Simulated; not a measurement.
# I(V) of Cu(110) / 5.25 Å vacuum / Cu(110)

Aim: the current through Cu(110) / 5.25 Å vacuum / Cu(110) against voltage, with the density solved under bias.

Main program and level: unnamed code; plane-wave DFT, PBE, PAW files; density and current solved under bias between two reservoirs (Landauer), atoms on ideal sites; PAW set soft_1.

## (1) The starting structure

The cell holds 38 atoms: 38 Cu. Cell: a = 2.556 Å, b = 3.615 Å, c = 65.261 Å, α = 90.0°, β = 90.0°, γ = 90.0°. It derives from Cu. Regions: left lead, 19 atoms (19 Cu); right lead, 19 atoms (19 Cu). Vacuum lies along c.

## (2) The bias sweep

The density is solved on a 8×5 mesh with one point along the slab's normal, since vacuum closes the cell; the transmission takes a finer 16×12 mesh, because tunnelling weighs small parts of the zone. The current is taken at 300 K, and the energy step of 0.036 eV resolves that Fermi function; the density is filled with the wider smearing of 0.1 eV, which the coarser mesh needs. The outer part of each lead acts as a reservoir.

Input file input.yaml:

```yaml
crystal:
  lattice:
    - [2.5561627297, 0.0, 0.0]
    - [0.0, 3.61496, 0.0]
    - [0.0, 0.0, 65.2609291349]
  atoms:
    - { symbol: Cu, position: [0.0, 0.0, 0.1072617275] }
    - { symbol: Cu, position: [0.5, 0.5, 0.1268459011] }
    - { symbol: Cu, position: [0.0, 0.0, 0.1464300747] }
    - { symbol: Cu, position: [0.5, 0.5, 0.1660142483] }
    - { symbol: Cu, position: [0.0, 0.0, 0.1855984219] }
    - { symbol: Cu, position: [0.5, 0.5, 0.2051825955] }
    - { symbol: Cu, position: [0.0, 0.0, 0.2247667691] }
    - { symbol: Cu, position: [0.5, 0.5, 0.2443509427] }
    - { symbol: Cu, position: [0.0, 0.0, 0.2639351163] }
    - { symbol: Cu, position: [0.5, 0.5, 0.2835192899] }
    - { symbol: Cu, position: [0.0, 0.0, 0.3031034634] }
    - { symbol: Cu, position: [0.5, 0.5, 0.322687637] }
    - { symbol: Cu, position: [0.0, 0.0, 0.3422718106] }
    - { symbol: Cu, position: [0.5, 0.5, 0.3618559842] }
    - { symbol: Cu, position: [0.0, 0.0, 0.3814401578] }
    - { symbol: Cu, position: [0.5, 0.5, 0.4010243314] }
    - { symbol: Cu, position: [0.0, 0.0, 0.420608505] }
    - { symbol: Cu, position: [0.5, 0.5, 0.4401926786] }
    - { symbol: Cu, position: [0.0, 0.0, 0.4597768522] }
    - { symbol: Cu, position: [0.0, 0.0, 0.5402231478] }
    - { symbol: Cu, position: [0.5, 0.5, 0.5598073214] }
    - { symbol: Cu, position: [0.0, 0.0, 0.579391495] }
    - { symbol: Cu, position: [0.5, 0.5, 0.5989756686] }
    - { symbol: Cu, position: [0.0, 0.0, 0.6185598422] }
    - { symbol: Cu, position: [0.5, 0.5, 0.6381440158] }
    - { symbol: Cu, position: [0.0, 0.0, 0.6577281894] }
    - { symbol: Cu, position: [0.5, 0.5, 0.677312363] }
    - { symbol: Cu, position: [0.0, 0.0, 0.6968965366] }
    - { symbol: Cu, position: [0.5, 0.5, 0.7164807101] }
    - { symbol: Cu, position: [0.0, 0.0, 0.7360648837] }
    - { symbol: Cu, position: [0.5, 0.5, 0.7556490573] }
    - { symbol: Cu, position: [0.0, 0.0, 0.7752332309] }
    - { symbol: Cu, position: [0.5, 0.5, 0.7948174045] }
    - { symbol: Cu, position: [0.0, 0.0, 0.8144015781] }
    - { symbol: Cu, position: [0.5, 0.5, 0.8339857517] }
    - { symbol: Cu, position: [0.0, 0.0, 0.8535699253] }
    - { symbol: Cu, position: [0.5, 0.5, 0.8731540989] }
    - { symbol: Cu, position: [0.0, 0.0, 0.8927382725] }
kpoints:
  mp_grid: { grid: [8, 5, 1] }
hamiltonian:
  xc: pbe
  pseudopotentials: { kind: paw, paw: { folder: soft_1 } }
scf:
  occupations: { method: fermi_dirac, width: 0.1 }
  max_iter: 80
output:
  current_voltage:
    leads: [[8, 10], [27, 29]]
    bias: [0.3, 0.6, 1.0, 1.5, 2.0]
    kmesh: [16, 12]
    de: 0.036
    electrode_ends: [18, 19]
  write_potential: true
  write_density: true
  volumetric_format: npy
  elf: true
```

Started as:

```
> dft run input.yaml --threads 4 --pin off --max-ram 15360MiB --backend cpu --events-out ev --progress --plain --runs-dir out
```

Numbers of over 12 decimals in the logs are rounded to 6 here.

The program printed:

```text
Engine: dft, aarch64-unknown-linux-gnu
Pseudopotentials: kind: paw
Pseudopotential: Cu, paw, valence charge 19, recommended cutoff 420 eV (normal), soft_1/Cu.paw
Functional definition: PBE
  parameter kappa = 0.804
  parameter beta = 0.066725
  exchange = pbe_x(kappa = kappa, mu = beta*pi^2/3)
  correlation = pbe_c(beta = beta)
Crystal: 38 atoms, lattice volume = 603.039 Å³
Basis set: ecut = 420 eV, 11839 PW (Γ)
Bands: 434, of which v1, the nominal top of the filled ones, is band 361 counted from 1 (360 counted from 0)
Symmetry: 8 space group operations
Space group: Pmmm (ITA 47), of the structure as read, at distance tolerance 8.4e-5 Å
k-points: 15 of 40
Non-local potential: Cu, projectors of the file, l = 0: 3, l = 1: 2, l = 2: 3, l = 3: 1
PAW form: soft (Blöchl's): semilocal exchange-correlation on the pseudo side does not see the compensation charge
PAW one-centre angular grid: Cu, 590 points (default); XC on 64 Gauss nodes
Initial density: superposition of atomic densities (neutral atoms: chi_scale 0, normalization atom)
Initial wavefunctions: pseudopotential atomic-orbital guess
Functional: x = pbe(κ = 0.804, μ = 0.219515), c = pbe(β = 0.066725)
SCF iter   1: F=—  HF=-251786.597581 eV  |F-HF|=—  |Δ(HF+E_count)|=         —  Δρ=2.26e-1  dr2=1.86e2  ethr=3.10e-3  ⟨swp⟩=5.4  Hψ=22952  notcnv=0  defer=401
preconditioner: auto → LDOS  [metal: Δε(μ)=0.026 eV  Ē_g=8.640 eV  σ=0.100 eV  W_gap=0.07  n_scr=206 (ndim 8)  ℏωp=30.9 eV  f_vac=0.242  D(μ)=20.43/eV (n_scr^D=138)  β→1.0]
SCF iter   2: F=—  HF=-252000.434097 eV  |F-HF|=—  |Δ(HF+E_count)|=    2.14e2  Δρ=4.73e-1  dr2=7.60e2  ethr=3.10e-3  ⟨swp⟩=4.0  Hψ=20464  notcnv=0  defer=736  recentre
SCF iter   3: F=—  HF=-251755.633839 eV  |F-HF|=—  |Δ(HF+E_count)|=    2.45e2  Δρ=5.71e-2  dr2=1.24e1  ethr=3.10e-3  ⟨swp⟩=4.0  Hψ=16866  notcnv=0  defer=815
SCF iter   4: F=—  HF=-251753.322036 eV  |F-HF|=—  |Δ(HF+E_count)|=    2.31e0  Δρ=1.60e-2  dr2=8.62e-1  ethr=1.72e-3  ⟨swp⟩=2.3  Hψ=10532  notcnv=0  defer=790
SCF iter   5: F=—  HF=-251753.194119 eV  |F-HF|=—  |Δ(HF+E_count)|=   1.28e-1  Δρ=5.78e-3  dr2=8.97e-2  ethr=1.19e-4  ⟨swp⟩=2.0  Hψ=11062  notcnv=0  defer=792
SCF iter   6: F=—  HF=-251753.210394 eV  |F-HF|=—  |Δ(HF+E_count)|=   1.63e-2  Δρ=2.63e-3  dr2=2.94e-2  ethr=1.24e-5  ⟨swp⟩=2.3  Hψ=9383  notcnv=0  defer=792
SCF iter   7: F=—  HF=-251753.215838 eV  |F-HF|=—  |Δ(HF+E_count)|=   5.44e-3  Δρ=9.84e-4  dr2=4.88e-3  ethr=4.07e-6  ⟨swp⟩=2.0  Hψ=8710  notcnv=0  defer=792
SCF iter   8: F=—  HF=-251753.217034 eV  |F-HF|=—  |Δ(HF+E_count)|=   1.20e-3  Δρ=5.28e-4  dr2=1.61e-3  ethr=6.76e-7  ⟨swp⟩=2.0  Hψ=8887  notcnv=0  defer=792
SCF iter   9: F=—  HF=-251753.216918 eV  |F-HF|=—  |Δ(HF+E_count)|=   1.16e-4  Δρ=1.56e-4  dr2=2.42e-4  ethr=2.23e-7  ⟨swp⟩=2.1  Hψ=8669  notcnv=0  defer=792
SCF iter  10: F=—  HF=-251753.216917 eV  |F-HF|=—  |Δ(HF+E_count)|=   1.58e-6  Δρ=5.70e-5  dr2=1.65e-5  ethr=3.35e-8  ⟨swp⟩=2.0  Hψ=8860  notcnv=0  defer=792
SCF iter  11: F=—  HF=-251753.216468 eV  |F-HF|=—  |Δ(HF+E_count)|=   4.49e-4  Δρ=3.88e-5  dr2=7.79e-6  ethr=2.29e-9  ⟨swp⟩=2.3  Hψ=8956  notcnv=0  defer=792
SCF iter  12: F=—  HF=-251753.216469 eV  |F-HF|=—  |Δ(HF+E_count)|=   1.65e-6  Δρ=1.99e-5  dr2=3.21e-6  ethr=1.08e-9  ⟨swp⟩=2.2  Hψ=8697  notcnv=0  defer=792
SCF iter  13: F=—  HF=-251753.216472 eV  |F-HF|=—  |Δ(HF+E_count)|=   2.23e-6  Δρ=9.94e-6  dr2=5.68e-7  ethr=4.45e-10  ⟨swp⟩=2.0  Hψ=8763  notcnv=0  defer=792
SCF iter  14: F=—  HF=-251753.216472 eV  |F-HF|=—  |Δ(HF+E_count)|=   5.07e-8  Δρ=5.22e-6  dr2=1.14e-7  ethr=7.86e-11  ⟨swp⟩=2.1  Hψ=8865  notcnv=0  defer=792
SCF iter  15: F=-251753.216472 eV  HF=-251753.216472 eV  |F-HF|=5.15e-8  |Δ(HF+E_count)|=   2.40e-8  Δρ=1.61e-6  dr2=2.00e-8  ethr=1.39e-11  ⟨swp⟩=11.9  Hψ=30593  notcnv=0
SCF 1 converged in 15 iterations: F = -251753.216472 eV  dr2 = 2.00e-8
  greatest PAW one-centre occupation: 1.000 electrons in one spin orbital (limit 2), on the Cu atom at site 19 (counted from 0), in its partial waves of l = 0
bias +0 V, iteration  1: dr2 6.67e-2 eV, mean Fermi level 11.0843 eV
bias +0 V, iteration  2: dr2 4.28e-3 eV, mean Fermi level 11.0835 eV
bias +0 V, iteration  3: dr2 2.28e-3 eV, mean Fermi level 11.0856 eV
bias +0 V, iteration  4: dr2 2.76e-4 eV, mean Fermi level 11.0852 eV
bias +0 V, iteration  5: dr2 4.12e-5 eV, mean Fermi level 11.0854 eV
bias +0 V, iteration  6: dr2 1.90e-6 eV, mean Fermi level 11.0853 eV
bias +0 V, iteration  7: dr2 7.12e-7 eV, mean Fermi level 11.0853 eV
bias +0 V, iteration  8: dr2 1.18e-7 eV, mean Fermi level 11.0853 eV
bias +0 V, iteration  9: dr2 4.29e-8 eV, mean Fermi level 11.0853 eV
bias +0.3 V, iteration  1: dr2 7.70e1 eV, mean Fermi level 11.0913 eV
bias +0.3 V, iteration  2: dr2 2.27e1 eV, mean Fermi level 11.0850 eV
bias +0.3 V, iteration  3: dr2 5.81e-3 eV, mean Fermi level 11.0895 eV
bias +0.3 V, iteration  4: dr2 1.20e-3 eV, mean Fermi level 11.0851 eV
bias +0.3 V, iteration  5: dr2 2.83e-5 eV, mean Fermi level 11.0855 eV
bias +0.3 V, iteration  6: dr2 1.22e-5 eV, mean Fermi level 11.0851 eV
bias +0.3 V, iteration  7: dr2 4.86e-6 eV, mean Fermi level 11.0852 eV
bias +0.3 V, iteration  8: dr2 3.83e-6 eV, mean Fermi level 11.0852 eV
bias +0.3 V, iteration  9: dr2 9.10e-8 eV, mean Fermi level 11.0852 eV
bias +0.6 V, iteration  1: dr2 1.99e-5 eV, mean Fermi level 11.0851 eV
bias +0.6 V, iteration  2: dr2 5.72e-6 eV, mean Fermi level 11.0850 eV
bias +0.6 V, iteration  3: dr2 1.40e-6 eV, mean Fermi level 11.0851 eV
bias +0.6 V, iteration  4: dr2 8.11e-8 eV, mean Fermi level 11.0850 eV
bias +1 V, iteration  1: dr2 6.24e-5 eV, mean Fermi level 11.0851 eV
bias +1 V, iteration  2: dr2 2.49e-5 eV, mean Fermi level 11.0849 eV
bias +1 V, iteration  3: dr2 1.49e-5 eV, mean Fermi level 11.0848 eV
bias +1 V, iteration  4: dr2 5.20e-7 eV, mean Fermi level 11.0847 eV
bias +1 V, iteration  5: dr2 4.83e-8 eV, mean Fermi level 11.0847 eV
bias +1.5 V, iteration  1: dr2 1.63e-3 eV, mean Fermi level 11.0850 eV
bias +1.5 V, iteration  2: dr2 3.33e-4 eV, mean Fermi level 11.0845 eV
bias +1.5 V, iteration  3: dr2 1.08e-4 eV, mean Fermi level 11.0841 eV
bias +1.5 V, iteration  4: dr2 3.53e-6 eV, mean Fermi level 11.0839 eV
bias +1.5 V, iteration  5: dr2 6.52e-7 eV, mean Fermi level 11.0838 eV
bias +1.5 V, iteration  6: dr2 1.16e-7 eV, mean Fermi level 11.0838 eV
bias +1.5 V, iteration  7: dr2 4.92e-8 eV, mean Fermi level 11.0837 eV
bias +2 V, iteration  1: dr2 5.17e-2 eV, mean Fermi level 11.0838 eV
bias +2 V, iteration  2: dr2 1.18e-2 eV, mean Fermi level 11.0828 eV
bias +2 V, iteration  3: dr2 1.87e-3 eV, mean Fermi level 11.0812 eV
bias +2 V, iteration  4: dr2 1.70e-4 eV, mean Fermi level 11.0820 eV
bias +2 V, iteration  5: dr2 2.15e-5 eV, mean Fermi level 11.0813 eV
bias +2 V, iteration  6: dr2 6.48e-6 eV, mean Fermi level 11.0813 eV
bias +2 V, iteration  7: dr2 2.70e-6 eV, mean Fermi level 11.0813 eV
bias +2 V, iteration  8: dr2 2.31e-7 eV, mean Fermi level 11.0813 eV
bias +2 V, iteration  9: dr2 2.41e-8 eV, mean Fermi level 11.0813 eV
transmission: 240 of 2394 steps passed
transmission: 480 of 2394 steps passed
[...]
transmission: 2583 of 2583 steps passed
WARN: The output density's exchange-correlation potential varies sharply where the density is thin. Do not read a vacuum level from v_tot or v_xc, or from such a field of the output density. On a cell that repeats whose density bears no net charge and no dipole along the vacuum's axis use v_es (v_loc + v_h of the components); under efield.dipole_correction with no amplitude use v_es + v_field, which holds any externa [...]
SCF converged after 15 iterations
Free energy (F): -251753.216472 eV
Harris-Foulkes:  -251753.216472 eV  (|F-HF|=5.15e-8)
Internal energy: -251752.764680 eV  (E = F + TS)
E sigma→0 (E₀):  -251752.990576 eV
Entropy (-TS):   -0.451792 eV (-11.889 meV/atom)
Fermi energy:    11.079509 eV
--- Per-component energies (eV) ---
  E_band       = -17715.336297
  E_kinetic    = 9938.418028
  E_local      = -1832817.766248  (includes V_loc(G=0)·N_el)
  E_nonlocal   = 33839.733954
  E_hartree    = 901451.717101
  E_xc         = -2612.316433
  E_vxc        = -3372.350216  (∫ρ·V_xc dr)
  E_paw        = -68987.970300  (= ΣΔE_a)
  E_vpaw       = -28206.862290  (= ΣTr[D̂ρ^β])
  E_aug_tail   = 0.038083  (compensation charges beyond the density's cutoff)
  E_ewald      = 707435.381134
  E_smearing   = -0.451792  (= −TS)
  E_closure    = -0.000000  (closes the sum)
  Σ components = -251753.216472   (vs F -251753.216472, Δ=0.00e0)
--- Band table (eV; the first three rows and the last of 15) ---
  k-point 0: bands = [... 357 lower, 9.6748, 9.9190, 9.9653, 10.3745, 10.4383, 10.9863, 11.0780, 11.7817, ... 69 higher]
  k-point 1: bands = [... 357 lower, 9.6351, 9.8716, 9.9081, 10.3682, 10.4252, 10.6545, 10.6549, 11.0382, ... 69 higher]
  k-point 2: bands = [... 357 lower, 9.5750, 9.6137, 9.6138, 9.6138, 9.6138, 9.6240, 9.6272, 9.6884, ... 69 higher]
  k-point 14: bands = [... 357 lower, 12.0710, 12.6764, 12.6807, 12.7529, 12.7545, 13.3847, 13.3908, 13.4649, ... 69 higher]
--- Current–voltage curve ---
  leads      : [8, 10] from 7.00 to 30.01 and [27, 29] from 35.26 to 58.26 Å, reservoirs outside 21.64 and 43.62
  electrodes : end at 30.01 and 35.26 Å
  density    : 446 bands, filled at a thermal energy of 1.000e-1 eV; current at 300 K
  bias (V)   current (A)   every other point   every other energy   edges, levels   drop (V)   electrons moved   misfit (meV)   iterations
        +0      0.0000e0            0.0000e0             0.0000e0        0.0000e0     +0.000            0.00e0           51.7   9
      +0.3     6.4173e-7           6.5757e-7            6.4190e-7      2.6702e-11     +0.296           5.38e-3           52.0   9
      +0.6     1.3295e-6           1.3806e-6            1.3305e-6      2.3996e-11     +0.592           1.08e-2           52.5   4
        +1     2.2376e-6           2.2439e-6            2.2389e-6      2.5833e-11     +0.987           1.79e-2           52.9   5
      +1.5     3.3976e-6           3.3231e-6            3.3989e-6      8.9868e-10     +1.480           2.67e-2           53.0   7
        +2     4.6486e-6           4.5010e-6            4.6516e-6       2.0326e-7     +1.966           3.36e-2           51.5   9
  At 0 V the conductance is 2.2110e-6 S, 2.3927e13 S/m².
```

Run time: 64 min. Hardware: 4 threads of Arm Neoverse V2, shared host; peak memory 9.5 GiB; 4 h of CPU time.

Numbers from this step:

* free energy: -251753.2165 eV
* energy at zero smearing: -251752.9906 eV
* Fermi energy: 11.08 eV
* conductance at 0 V: 2.39e13 S/m²
* conductance at 0 V per cell: 0.02854 G₀
* current at 0.3 V: 6.42e-7 A
* voltage drop at 0.3 V: 0.2961 V
* current at 0.6 V: 1.33e-6 A
* voltage drop at 0.6 V: 0.5921 V
* current at 1 V: 2.24e-6 A
* voltage drop at 1 V: 0.9871 V
* current at 1.5 V: 3.40e-6 A
* voltage drop at 1.5 V: 1.480 V
* current at 2 V: 4.65e-6 A
* voltage drop at 2 V: 1.966 V
* cell area: 9.240 Å²

Cell area 9.240 Å². The current through one cell, I by bias:

```csv
bias (V),"current through one cell, I (μA)"
0.000,0
0.300,0.642
0.600,1.33
1.000,2.24
1.500,3.40
2.000,4.65
```

Curves for up to five of the biases; the window between the two Fermi levels is ±V/2. The transmission per spin, zone mean by energy, zero at the mean Fermi level; read off at these points:

```csv
energy (eV),0 V,0.3 V,0.6 V,1.5 V,2 V
-1.20,-,-,-,-,0.00921
-1.10,-,-,-,-,0.0106
-1.00,-,-,-,0.0195,0.0174
-0.90,-,-,-,0.0245,0.0231
-0.86,-,-,-,0.0307,0.0243
-0.80,-,-,-,0.0239,0.0246
-0.70,-,-,-,0.0173,0.0258
-0.60,-,-,-,0.0202,0.0275
-0.50,-,-,0.0203,0.0218,0.0200
-0.40,-,0.0212,0.0218,0.0232,0.0229
-0.30,-,0.0207,0.0227,0.0247,0.0241
-0.22,0.0242,0.0225,0.0250,0.0260,0.0251
-0.20,0.0234,0.0227,0.0253,0.0264,0.0250
-0.10,0.0262,0.0256,0.0273,0.0273,0.0260
0.00,0.0283,0.0266,0.0225,0.0299,0.0277
0.10,0.0314,0.0309,0.0296,0.0297,0.0296
0.20,0.0339,0.0337,0.0336,0.0316,0.0318
0.30,-,0.0368,0.0365,0.0344,0.0328
0.40,-,0.0403,0.0394,0.0347,0.0352
0.47,-,-,0.0440,0.0354,0.0370
0.50,-,-,0.0391,0.0370,0.0376
0.60,-,-,-,0.0374,0.0390
0.70,-,-,-,0.0419,0.0365
0.80,-,-,-,0.0468,0.0350
0.90,-,-,-,0.0470,0.0419
1.00,-,-,-,0.0513,0.0441
1.10,-,-,-,-,0.0481
1.20,-,-,-,-,0.0461
```

Open channels of the leads at 0 V, zone mean against energy, zero at the Fermi level:

```csv
energy (eV),channels left,channels right
-0.288,1.34,1.34
-0.252,1.37,1.37
-0.216,1.37,1.37
-0.180,1.34,1.34
-0.144,1.38,1.38
-0.108,1.40,1.40
-0.072,1.36,1.36
-0.036,1.35,1.35
0.000,1.36,1.36
0.036,1.34,1.34
0.072,1.36,1.36
0.108,1.36,1.36
0.144,1.38,1.38
0.180,1.38,1.38
0.216,1.36,1.36
0.252,1.36,1.36
0.288,1.38,1.38
```

Table of Hartree potential energy less that at 0 V, planar mean by z:

```csv
z (Å),0.3 V (eV),0.6 V (eV),1 V (eV),1.5 V (eV),2 V (eV)
0.0,-4.0e-4,-0.0014,-0.0018,0,-2.0e-4
2.5,0.0672,0.134,0.224,0.338,0.450
5.0,0.132,0.264,0.440,0.661,0.880
7.5,0.149,0.299,0.498,0.746,0.993
10.0,0.149,0.299,0.498,0.746,0.993
12.5,0.149,0.298,0.496,0.743,0.988
15.0,0.149,0.297,0.495,0.741,0.983
17.5,0.148,0.296,0.494,0.739,0.979
20.0,0.148,0.296,0.493,0.738,0.976
22.5,0.148,0.296,0.494,0.739,0.975
25.0,0.148,0.297,0.494,0.739,0.977
27.5,0.149,0.297,0.495,0.738,0.978
30.0,0.148,0.296,0.492,0.731,0.967
32.5,0.0142,0.0317,0.0591,0.106,0.176
35.0,-0.147,-0.295,-0.492,-0.738,-0.955
37.5,-0.148,-0.297,-0.495,-0.744,-0.986
40.0,-0.149,-0.297,-0.496,-0.745,-0.993
42.5,-0.148,-0.296,-0.495,-0.744,-0.993
45.0,-0.148,-0.295,-0.493,-0.740,-0.988
47.5,-0.148,-0.296,-0.493,-0.741,-0.990
50.0,-0.149,-0.298,-0.497,-0.747,-0.997
52.5,-0.149,-0.299,-0.498,-0.748,-0.999
55.0,-0.149,-0.299,-0.498,-0.748,-1.00
57.5,-0.149,-0.299,-0.498,-0.748,-0.999
60.0,-0.138,-0.277,-0.462,-0.691,-0.921
62.5,-0.0749,-0.151,-0.250,-0.372,-0.496
65.0,-0.00740,-0.0156,-0.0253,-0.0352,-0.0471
```

ELF in the ca plane at fractional y = 0.000, with atoms of Cu within 0.2 Å of it. It is the smooth field of the valence electrons, not physical close to the nuclei.

Values, 5 rows by 16 columns, each cell a mean:
```
0.21 0.23 0.19 0.29 0.18 0.19 0.26 0.19 0.28 0.17 0.18 0.28 0.14 0.06 0.01 0.00
0.18 0.18 0.22 0.17 0.21 0.19 0.17 0.22 0.17 0.19 0.19 0.18 0.17 0.06 0.01 0.00
0.21 0.21 0.24 0.20 0.23 0.22 0.21 0.24 0.20 0.22 0.22 0.22 0.20 0.06 0.01 0.00
0.17 0.17 0.20 0.17 0.19 0.17 0.17 0.20 0.17 0.18 0.18 0.17 0.15 0.06 0.01 0.00
0.28 0.32 0.18 0.44 0.18 0.22 0.38 0.18 0.42 0.18 0.19 0.42 0.14 0.06 0.01 0.00
```
Columns run along c (16.0 Å, from fractional 0.72 to 0.97 of the cell), rows up along a (2.6 Å). Atoms in or near the plane, at fractional coordinates: Cu at (0.74, 0.00), Cu at (0.78, 0.00), Cu at (0.81, 0.00), Cu at (0.85, 0.00), Cu at (0.89, 0.00).

(Part 1 of 2 ends here.)

[Logs are printed without paths, hosts, clocks, repeated set-up lines and the standing remarks that a program may print on its own settings, such as how far it seeks lower states.]

[Hosts, paths, dates, database ids (printed as entryN), source tags and the programs' standing remarks are cut or masked in the printed files.]
